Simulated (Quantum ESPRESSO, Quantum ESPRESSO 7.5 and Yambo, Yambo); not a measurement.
**ZrSeS (1T monolayer (Janus)): G0W0 with Yambo, start to end**

Aim: the G0W0 gap of ZrSeS (1T monolayer (Janus)) on PBE with spin-orbit coupling, step by step.

Main program and level: Quantum ESPRESSO 7.5 and Yambo 5.3.0; PBE and many-body steps on it, plane waves.

## 1. Set-up

The cell holds 3 atoms: 1 Zr, 1 S and 1 Se. Cell: a = 3.748 Å, b = 3.748 Å, c = 16.000 Å, α = 90.0°, β = 90.0°, γ = 120.0°. Vacuum lies along c.

The structure was relaxed with PBE. The runs that relaxed it are not among those shown.

## 2. Ground state

This step: Quantum ESPRESSO 7.5; DFT, PBE with spin-orbit coupling, plane waves, norm-conserving pseudopotentials.

The ground-state density comes first.

The input, pw.in:

```
&control
  calculation = 'scf'
  prefix = 'x'
  outdir = 'o'
  pseudo_dir = 'pseudo'
/
&system
  ibrav = 0
  nat = 3
  ntyp = 3
  ecutwfc = 104.0
  nbnd = 52
  force_symmorphic = .true.
  noncolin = .true.
  lspinorb = .true.
/
&electrons
  conv_thr = 1e-10
  electron_maxstep = 80
  mixing_beta = 0.5
/
ATOMIC_SPECIES
  Zr 91.224 Zr.upf
  S 32.06 S.upf
  Se 78.971 Se.upf
CELL_PARAMETERS angstrom
  3.7479602731 0.0000000002 0.0000000000
  -1.8739801368 3.2458288088 0.0000000000
  0.0000000000 0.0000000000 16.0000000000
ATOMIC_POSITIONS crystal
  Zr 0.0000000000 0.0000000000 0.5051880400
  S 0.3333333333 0.6666666667 0.5917507882
  Se 0.6666666667 0.3333333333 0.4030611718
K_POINTS automatic
  9 9 1 0 0 0
```

Run with:

```bash
$ OMP_NUM_THREADS=1 mpirun -n 4 pw.x -nk 4 -in pw.in > pw.out
```

Log:

```text
Program PWSCF v.7.5 starts

     This program is part of the open-source Quantum ESPRESSO suite
     for quantum simulation of materials; please cite
         "P. Giannozzi et al., J. Phys.:Condens. Matter 21 395502 (2009);
         "P. Giannozzi et al., J. Phys.:Condens. Matter 29 465901 (2017);
         "P. Giannozzi et al., J. Chem. Phys. 152 154105 (2020);
     in publications or presentations arising from this work. More details at
     Message from routine setup:
     using ibrav=0 with symmetry is DISCOURAGED, use correct ibrav instead

     G-vector sticks info

     bravais-lattice index     =            0
     lattice parameter (alat)  =       7.0826  a.u.
     unit-cell volume          =    1313.5215 (a.u.)^3
     number of atoms/cell      =            3
     number of atomic types    =            3
     number of electrons       =        42.00
     number of Kohn-Sham states=           52
     kinetic-energy cutoff     =     104.0000  Ry
     charge density cutoff     =     416.0000  Ry
     scf convergence threshold =      1.0E-10
     mixing beta               =       0.5000
     number of iterations used =            8  plain     mixing
     Exchange-correlation= PBE
                           (   1   4   3   4   0   0   0)
     Non magnetic calculation with spin-orbit

     celldm(1)=   7.082618  celldm(2)=   0.000000  celldm(3)=   0.000000
     celldm(4)=   0.000000  celldm(5)=   0.000000  celldm(6)=   0.000000

     crystal axes: (cart. coord. in units of alat)
               a(1) = (   1.000000   0.000000   0.000000 )
               a(2) = (  -0.500000   0.866025   0.000000 )
               a(3) = (   0.000000   0.000000   4.268989 )

     reciprocal axes: (cart. coord. in units 2 pi/alat)
               b(1) = (  1.000000  0.577350 -0.000000 )
               b(2) = ( -0.000000  1.154701  0.000000 )
               b(3) = (  0.000000 -0.000000  0.234248 )
     Pseudo is Norm-conserving + core correction, Zval = 12.0
     Generated using ONCVPSP code by D. R. Hamann
     Using radial grid of 1622 points, 10 beta functions with:
     Pseudo is Norm-conserving + core correction, Zval =  6.0
     Generated using ONCVPSP code by D. R. Hamann
     Using radial grid of 1146 points, 10 beta functions with:
     Pseudo is Norm-conserving + core correction, Zval = 24.0
     Generated using ONCVPSP code by D. R. Hamann
     Using radial grid of 1214 points, 10 beta functions with:
     Zr               12.00    91.22400     Zr( 1.00)
     S                 6.00    32.06000     S ( 1.00)
     Se               24.00    78.97100     Se( 1.00)

      6 Sym. Ops. (no inversion) found

   Cartesian axes

     site n.     atom                  positions (alat units)
         1        Zr     tau(   1) = (   0.0000000   0.0000000   2.1566420  )
         2        S      tau(   2) = (  -0.0000000   0.5773503   2.5261774  )
         3        Se     tau(   3) = (   0.5000000   0.2886751   1.7206636  )

     number of k points=    12
                       cart. coord. in units 2pi/alat
        k(    1) = (   0.0000000   0.0000000   0.0000000), wk =   0.0123457
        k(    2) = (  -0.0000000   0.1283001   0.0000000), wk =   0.0740741
        k(    3) = (  -0.0000000   0.2566001   0.0000000), wk =   0.0740741
        k(    4) = (  -0.0000000   0.3849002   0.0000000), wk =   0.0740741
        k(    5) = (  -0.0000000   0.5132002   0.0000000), wk =   0.0740741
        k(    6) = (   0.1111111   0.1924501   0.0000000), wk =   0.0740741
        k(    7) = (   0.1111111   0.3207501   0.0000000), wk =   0.1481481
        k(    8) = (   0.1111111   0.4490502   0.0000000), wk =   0.1481481
        k(    9) = (   0.1111111   0.5773503   0.0000000), wk =   0.0740741
        k(   10) = (   0.2222222   0.3849002   0.0000000), wk =   0.0740741
        k(   11) = (   0.2222222   0.5132002   0.0000000), wk =   0.1481481
        k(   12) = (   0.3333333   0.5773503   0.0000000), wk =   0.0246914

     Dense  grid:   188069 G-vectors     FFT dimensions: (  45,  45, 200)

     Initial potential from superposition of free atoms

     starting charge      41.9975, renormalised to      42.0000
     Starting wfcs are   54 randomized atomic wfcs

     per-process dynamical memory:   365.8 Mb

     Self-consistent Calculation

     iteration #  1     ecut=   104.00 Ry     beta= 0.50

     Threshold (ethr) on eigenvalues was too large:
     Diagonalizing with lowered threshold

     total energy              =    -800.02581394 Ry
     estimated scf accuracy    <       0.17052020 Ry

     iteration #  2     ecut=   104.00 Ry     beta= 0.50

     total energy              =    -800.04684639 Ry
     estimated scf accuracy    <       0.07521922 Ry

     iteration #  3     ecut=   104.00 Ry     beta= 0.50

     total energy              =    -800.06572985 Ry
     estimated scf accuracy    <       0.02466141 Ry

     iteration #  4     ecut=   104.00 Ry     beta= 0.50

     total energy              =    -800.06851801 Ry
     estimated scf accuracy    <       0.00152431 Ry

     iteration #  5     ecut=   104.00 Ry     beta= 0.50

     total energy              =    -800.06850179 Ry
     estimated scf accuracy    <       0.00427621 Ry

     iteration #  6     ecut=   104.00 Ry     beta= 0.50

     total energy              =    -800.06894953 Ry
     estimated scf accuracy    <       0.00011095 Ry

     iteration #  7     ecut=   104.00 Ry     beta= 0.50

     total energy              =    -800.06896674 Ry
     estimated scf accuracy    <       0.00000247 Ry

     iteration #  8     ecut=   104.00 Ry     beta= 0.50

     total energy              =    -800.06896765 Ry
     estimated scf accuracy    <       0.00000142 Ry

     iteration #  9     ecut=   104.00 Ry     beta= 0.50

     total energy              =    -800.06896784 Ry
     estimated scf accuracy    <       0.00000004 Ry

     iteration # 10     ecut=   104.00 Ry     beta= 0.50

     total energy              =    -800.06896785 Ry
     estimated scf accuracy    <       0.00000005 Ry

     iteration # 11     ecut=   104.00 Ry     beta= 0.50

     total energy              =    -800.06896785 Ry
     estimated scf accuracy    <          1.8E-10 Ry

     iteration # 12     ecut=   104.00 Ry     beta= 0.50

     total energy              =    -800.06896785 Ry
     estimated scf accuracy    <          1.7E-10 Ry

     iteration # 13     ecut=   104.00 Ry     beta= 0.50

     End of self-consistent calculation

          k = 0.0000 0.0000 0.0000 ( 23595 PWs)   bands (ev):

  -207.3344-207.3344-150.8113-150.8113-144.9440-144.9440-144.9359-144.9359
   -49.8235 -49.8235 -47.5962 -47.5962 -47.5862 -47.5862 -46.7047 -46.7047
   -46.6975 -46.6975 -46.6905 -46.6905 -29.0038 -29.0038 -27.2782 -27.2782
   -27.1931 -27.1931 -13.2982 -13.2982 -12.2974 -12.2974  -4.5070  -4.5070
    -3.3893  -3.3893  -3.3437  -3.3437  -1.6390  -1.6390  -0.6308  -0.6308
    -0.4167  -0.4167   0.7319   0.7319   0.7372   0.7372   1.5525   1.5525
     4.1725   4.1726   4.2423   4.2423

          k =-0.0000 0.1283 0.0000 ( 23574 PWs)   bands (ev):

  -207.3344-207.3344-150.8113-150.8113-144.9440-144.9440-144.9359-144.9359
   -49.8220 -49.8220 -47.5962 -47.5962 -47.5862 -47.5861 -46.7046 -46.7046
   -46.6975 -46.6975 -46.6905 -46.6905 -29.0111 -29.0095 -27.2821 -27.2794
   -27.2090 -27.2087 -13.1875 -13.1853 -12.3040 -12.3017  -4.3623  -4.3620
    -3.6234  -3.5961  -3.3070  -3.3032  -1.5872  -1.4327  -1.3699  -1.1528
    -0.8714  -0.8487   0.8089   0.8144   1.1525   1.1531   1.7663   1.7777
     3.6204   3.6246   4.1248   4.1268

          k =-0.0000 0.2566 0.0000 ( 23578 PWs)   bands (ev):

  -207.3344-207.3344-150.8113-150.8113-144.9440-144.9440-144.9359-144.9359
   -49.8181 -49.8181 -47.5960 -47.5960 -47.5861 -47.5860 -46.7044 -46.7044
   -46.6974 -46.6974 -46.6905 -46.6904 -29.0284 -29.0260 -27.2977 -27.2924
   -27.2403 -27.2386 -12.8993 -12.8940 -12.3104 -12.3090  -4.1052  -4.0940
    -3.8496  -3.8494  -3.1915  -3.1889  -2.6977  -2.6247  -1.4216  -1.3526
    -1.1735  -1.1362   0.6153   0.6265   1.7360   1.7409   2.1051   2.1059
     3.3791   3.4077   4.0805   4.0862

          k =-0.0000 0.3849 0.0000 ( 23546 PWs)   bands (ev):

     [... further k-points ...]

     highest occupied, lowest unoccupied level (ev):    -0.4167    0.2444

!    total energy              =    -800.06896785 Ry
     estimated scf accuracy    <          2.1E-12 Ry

     The total energy is the sum of the following terms:
     one-electron contribution =   -2064.32137581 Ry
     hartree contribution      =     999.34756853 Ry
     xc contribution           =     -84.04929326 Ry
     ewald contribution        =     348.95413269 Ry

     convergence has been achieved in  13 iterations

     XML data file, charge density, pseudopotentials, collected wavefunctions

=------------------------------------------------------------------------------=
   JOB DONE.
=------------------------------------------------------------------------------=
```

It took 3.8 min on 4 MPI ranks of Arm Neoverse V1, shared host; peak memory 2.3 GiB.

Numbers from this step:

| Quantity | Value |
| --- | --- |
| total energy | -10885.4929 eV |
| gap | 0.6611 eV |
| k of the valence top | 0, 0, 0 |
| k of the conduction bottom | 0, 0.4444, 0 |
| least direct gap | 1.149 eV |

The gap is indirect, with the least direct gap 0.49 eV higher.

## 3. Bands along the symmetry lines

Levels along a band path, at the cheap level, show where the edges lie and whether the meshes to come will hold them.

The input, pw.in:

```
&control
  calculation = 'bands'
  prefix = 'x'
  outdir = 'o'
  pseudo_dir = 'pseudo'
/
&system
  ibrav = 0
  nat = 3
  ntyp = 3
  ecutwfc = 104.0
  nbnd = 54
  force_symmorphic = .true.
  noncolin = .true.
  lspinorb = .true.
/
&electrons
  conv_thr = 1e-9
  electron_maxstep = 80
  diago_full_acc = .true.
  diago_thr_init = 5e-6
/
ATOMIC_SPECIES
  Zr 91.224 Zr.upf
  S 32.06 S.upf
  Se 78.971 Se.upf
CELL_PARAMETERS angstrom
  3.7479602731 0.0000000002 0.0000000000
  -1.8739801368 3.2458288088 0.0000000000
  0.0000000000 0.0000000000 16.0000000000
ATOMIC_POSITIONS crystal
  Zr 0.0000000000 0.0000000000 0.5051880400
  S 0.3333333333 0.6666666667 0.5917507882
  Se 0.6666666667 0.3333333333 0.4030611718
K_POINTS crystal
  25
  0.00000000 0.00000000 0.00000000 1
  0.06250000 0.00000000 0.00000000 1
  0.12500000 0.00000000 0.00000000 1
  0.18750000 0.00000000 0.00000000 1
  0.25000000 0.00000000 0.00000000 1
  0.31250000 0.00000000 0.00000000 1
  0.37500000 0.00000000 0.00000000 1
  0.43750000 0.00000000 0.00000000 1
  0.50000000 0.00000000 0.00000000 1
  0.47916667 0.04166667 0.00000000 1
  0.45833333 0.08333333 0.00000000 1
  0.43750000 0.12500000 0.00000000 1
  0.41666666 0.16666666 0.00000000 1
  0.39583333 0.20833333 0.00000000 1
  0.37500000 0.25000000 0.00000000 1
  0.35416666 0.29166666 0.00000000 1
  0.33333333 0.33333333 0.00000000 1
  0.29166666 0.29166666 0.00000000 1
  0.25000000 0.25000000 0.00000000 1
  0.20833333 0.20833333 0.00000000 1
  0.16666666 0.16666666 0.00000000 1
  0.12500000 0.12500000 0.00000000 1
  0.08333333 0.08333333 0.00000000 1
  0.04166667 0.04166667 0.00000000 1
  0.00000000 0.00000000 0.00000000 1
```

Log:

```text
[banner, memory and clock lines left out]
Program PWSCF v.7.5 starts

     Atomic positions and unit cell read from directory:
     o/x.save/

     Message from routine setup:
     using ibrav=0 with symmetry is DISCOURAGED, use correct ibrav instead

     G-vector sticks info

     bravais-lattice index     =            0
     lattice parameter (alat)  =       7.0826  a.u.
     unit-cell volume          =    1313.5215 (a.u.)^3
     number of atoms/cell      =            3
     number of atomic types    =            3
     number of electrons       =        42.00
     number of Kohn-Sham states=           54
     kinetic-energy cutoff     =     104.0000  Ry
     charge density cutoff     =     416.0000  Ry
     Exchange-correlation= PBE
                           (   1   4   3   4   0   0   0)
     Non magnetic calculation with spin-orbit

     celldm(1)=   7.082618  celldm(2)=   0.000000  celldm(3)=   0.000000
     celldm(4)=   0.000000  celldm(5)=   0.000000  celldm(6)=   0.000000

     crystal axes: (cart. coord. in units of alat)
               a(1) = (   1.000000   0.000000   0.000000 )
               a(2) = (  -0.500000   0.866025   0.000000 )
               a(3) = (   0.000000   0.000000   4.268989 )

     reciprocal axes: (cart. coord. in units 2 pi/alat)
               b(1) = (  1.000000  0.577350 -0.000000 )
               b(2) = ( -0.000000  1.154701  0.000000 )
               b(3) = (  0.000000 -0.000000  0.234248 )
     Pseudo is Norm-conserving + core correction, Zval = 12.0
     Generated using ONCVPSP code by D. R. Hamann
     Using radial grid of 1622 points, 10 beta functions with:
     Pseudo is Norm-conserving + core correction, Zval =  6.0
     Generated using ONCVPSP code by D. R. Hamann
     Using radial grid of 1146 points, 10 beta functions with:
     Pseudo is Norm-conserving + core correction, Zval = 24.0
     Generated using ONCVPSP code by D. R. Hamann
     Using radial grid of 1214 points, 10 beta functions with:
     Zr               12.00    91.22400     Zr( 1.00)
     S                 6.00    32.06000     S ( 1.00)
     Se               24.00    78.97100     Se( 1.00)

      6 Sym. Ops. (no inversion) found

   Cartesian axes

     site n.     atom                  positions (alat units)
         1        Zr     tau(   1) = (   0.0000000   0.0000000   2.1566420  )
         2        S      tau(   2) = (  -0.0000000   0.5773503   2.5261774  )
         3        Se     tau(   3) = (   0.5000000   0.2886751   1.7206636  )

     number of k points=    25
                       cart. coord. in units 2pi/alat
        k(    1) = (   0.0000000   0.0000000   0.0000000), wk =   0.0400000
        k(    2) = (   0.0625000   0.0360844   0.0000000), wk =   0.0400000
        k(    3) = (   0.1250000   0.0721688   0.0000000), wk =   0.0400000
[...]
[... 13 further rows ...]
        k(   24) = (   0.0416667   0.0721688   0.0000000), wk =   0.0400000
        k(   25) = (   0.0000000   0.0000000   0.0000000), wk =   0.0400000

     Dense  grid:   188069 G-vectors     FFT dimensions: (  45,  45, 200)

     The potential is recalculated from file :
     o/x.save/charge-density

     Starting wfcs are   54 randomized atomic wfcs

     Band Structure Calculation

     End of band structure calculation

          k = 0.0000 0.0000 0.0000 ( 23595 PWs)   bands (ev):

  -207.3344-207.3344-150.8113-150.8113-144.9440-144.9440-144.9359-144.9359
   -49.8235 -49.8235 -47.5962 -47.5962 -47.5862 -47.5862 -46.7047 -46.7047
   -46.6975 -46.6975 -46.6905 -46.6905 -29.0038 -29.0038 -27.2783 -27.2783
   -27.1931 -27.1931 -13.2982 -13.2982 -12.2974 -12.2974  -4.5070  -4.5070
[...]
4.1504   4.1504   4.1741   4.1741   4.2423   4.2423

          k = 0.0625 0.0361 0.0000 ( 23582 PWs)   bands (ev):

  -207.3344-207.3344-150.8113-150.8113-144.9440-144.9440-144.9359-144.9359
[...]
3.9285   3.9341   4.1784   4.1788   4.2672   4.2686

          k = 0.1250 0.0722 0.0000 ( 23570 PWs)   bands (ev):

  -207.3344-207.3344-150.8113-150.8113-144.9440-144.9440-144.9359-144.9359
[...]
3.5435   3.5510   4.1101   4.1125   4.5516   4.5516

[...]
k = 0.0417 0.0722 0.0000 ( 23581 PWs)   bands (ev):

  -207.3344-207.3344-150.8113-150.8113-144.9440-144.9440-144.9359-144.9359
[...]
3.8709   3.8857   4.1398   4.1483   4.3120   4.3190

          k = 0.0000 0.0000 0.0000 ( 23595 PWs)   bands (ev):

  -207.3344-207.3344-150.8113-150.8113-144.9440-144.9440-144.9359-144.9359
[...]
-3.3893  -3.3893  -3.3437  -3.3437  -1.6390  -1.6390  -0.6308  -0.6308
    -0.4167  -0.4167   0.7319   0.7319   0.7371   0.7371   1.5525   1.5525
     4.1504   4.1504   4.1741   4.1741   4.2423   4.2423

     XML data file, pseudopotentials, collected wavefunctions
```

It took 2.1 min on 4 MPI ranks; peak memory 1.5 GiB.

This step gave:

* gap: 0.6435 eV
* k of the valence top: 0, 0, 0
* k of the conduction bottom: 0.5, 0, 0
* least direct gap: 1.149 eV

The gap is 0.643 eV, −0.018 eV from the run before at this level.

Electronic bands along the path, in eV, zero at the top of the highest filled band:

```tsv
point	band 39	band 40	band 41	band 42	band 43	band 44	band 45	band 46
Γ	-0.21	-0.21	0.00	0.00	1.15	1.15	1.15	1.15
halfway	-1.07	-1.01	-0.82	-0.78	0.97	0.98	2.26	2.27
M	-1.56	-1.56	-1.10	-1.10	0.64	0.64	2.70	2.70
halfway	-2.04	-2.01	-1.63	-1.53	1.31	1.33	2.58	2.64
K	-2.13	-2.04	-1.97	-1.93	1.85	1.85	2.34	2.42
halfway	-1.64	-1.61	-0.90	-0.81	1.46	1.50	1.88	1.93
Γ	-0.21	-0.21	0.00	0.00	1.15	1.15	1.15	1.15
```

[end of part 1 of 3]

[Paths, hosts, dates, memory and timing lines, banners, echoed tables and standing remarks are left out of the program output.]

[Logs are printed without paths, hosts, clocks, repeated set-up lines and the standing remarks that a program may print on its own settings, such as how far it seeks lower states.]

[Runs of the session that timed out or met a known fault of the program may be left out.]

[Hosts, paths, dates, database ids (printed as entryN), source tags and the programs' standing remarks are cut or masked in the printed files.]
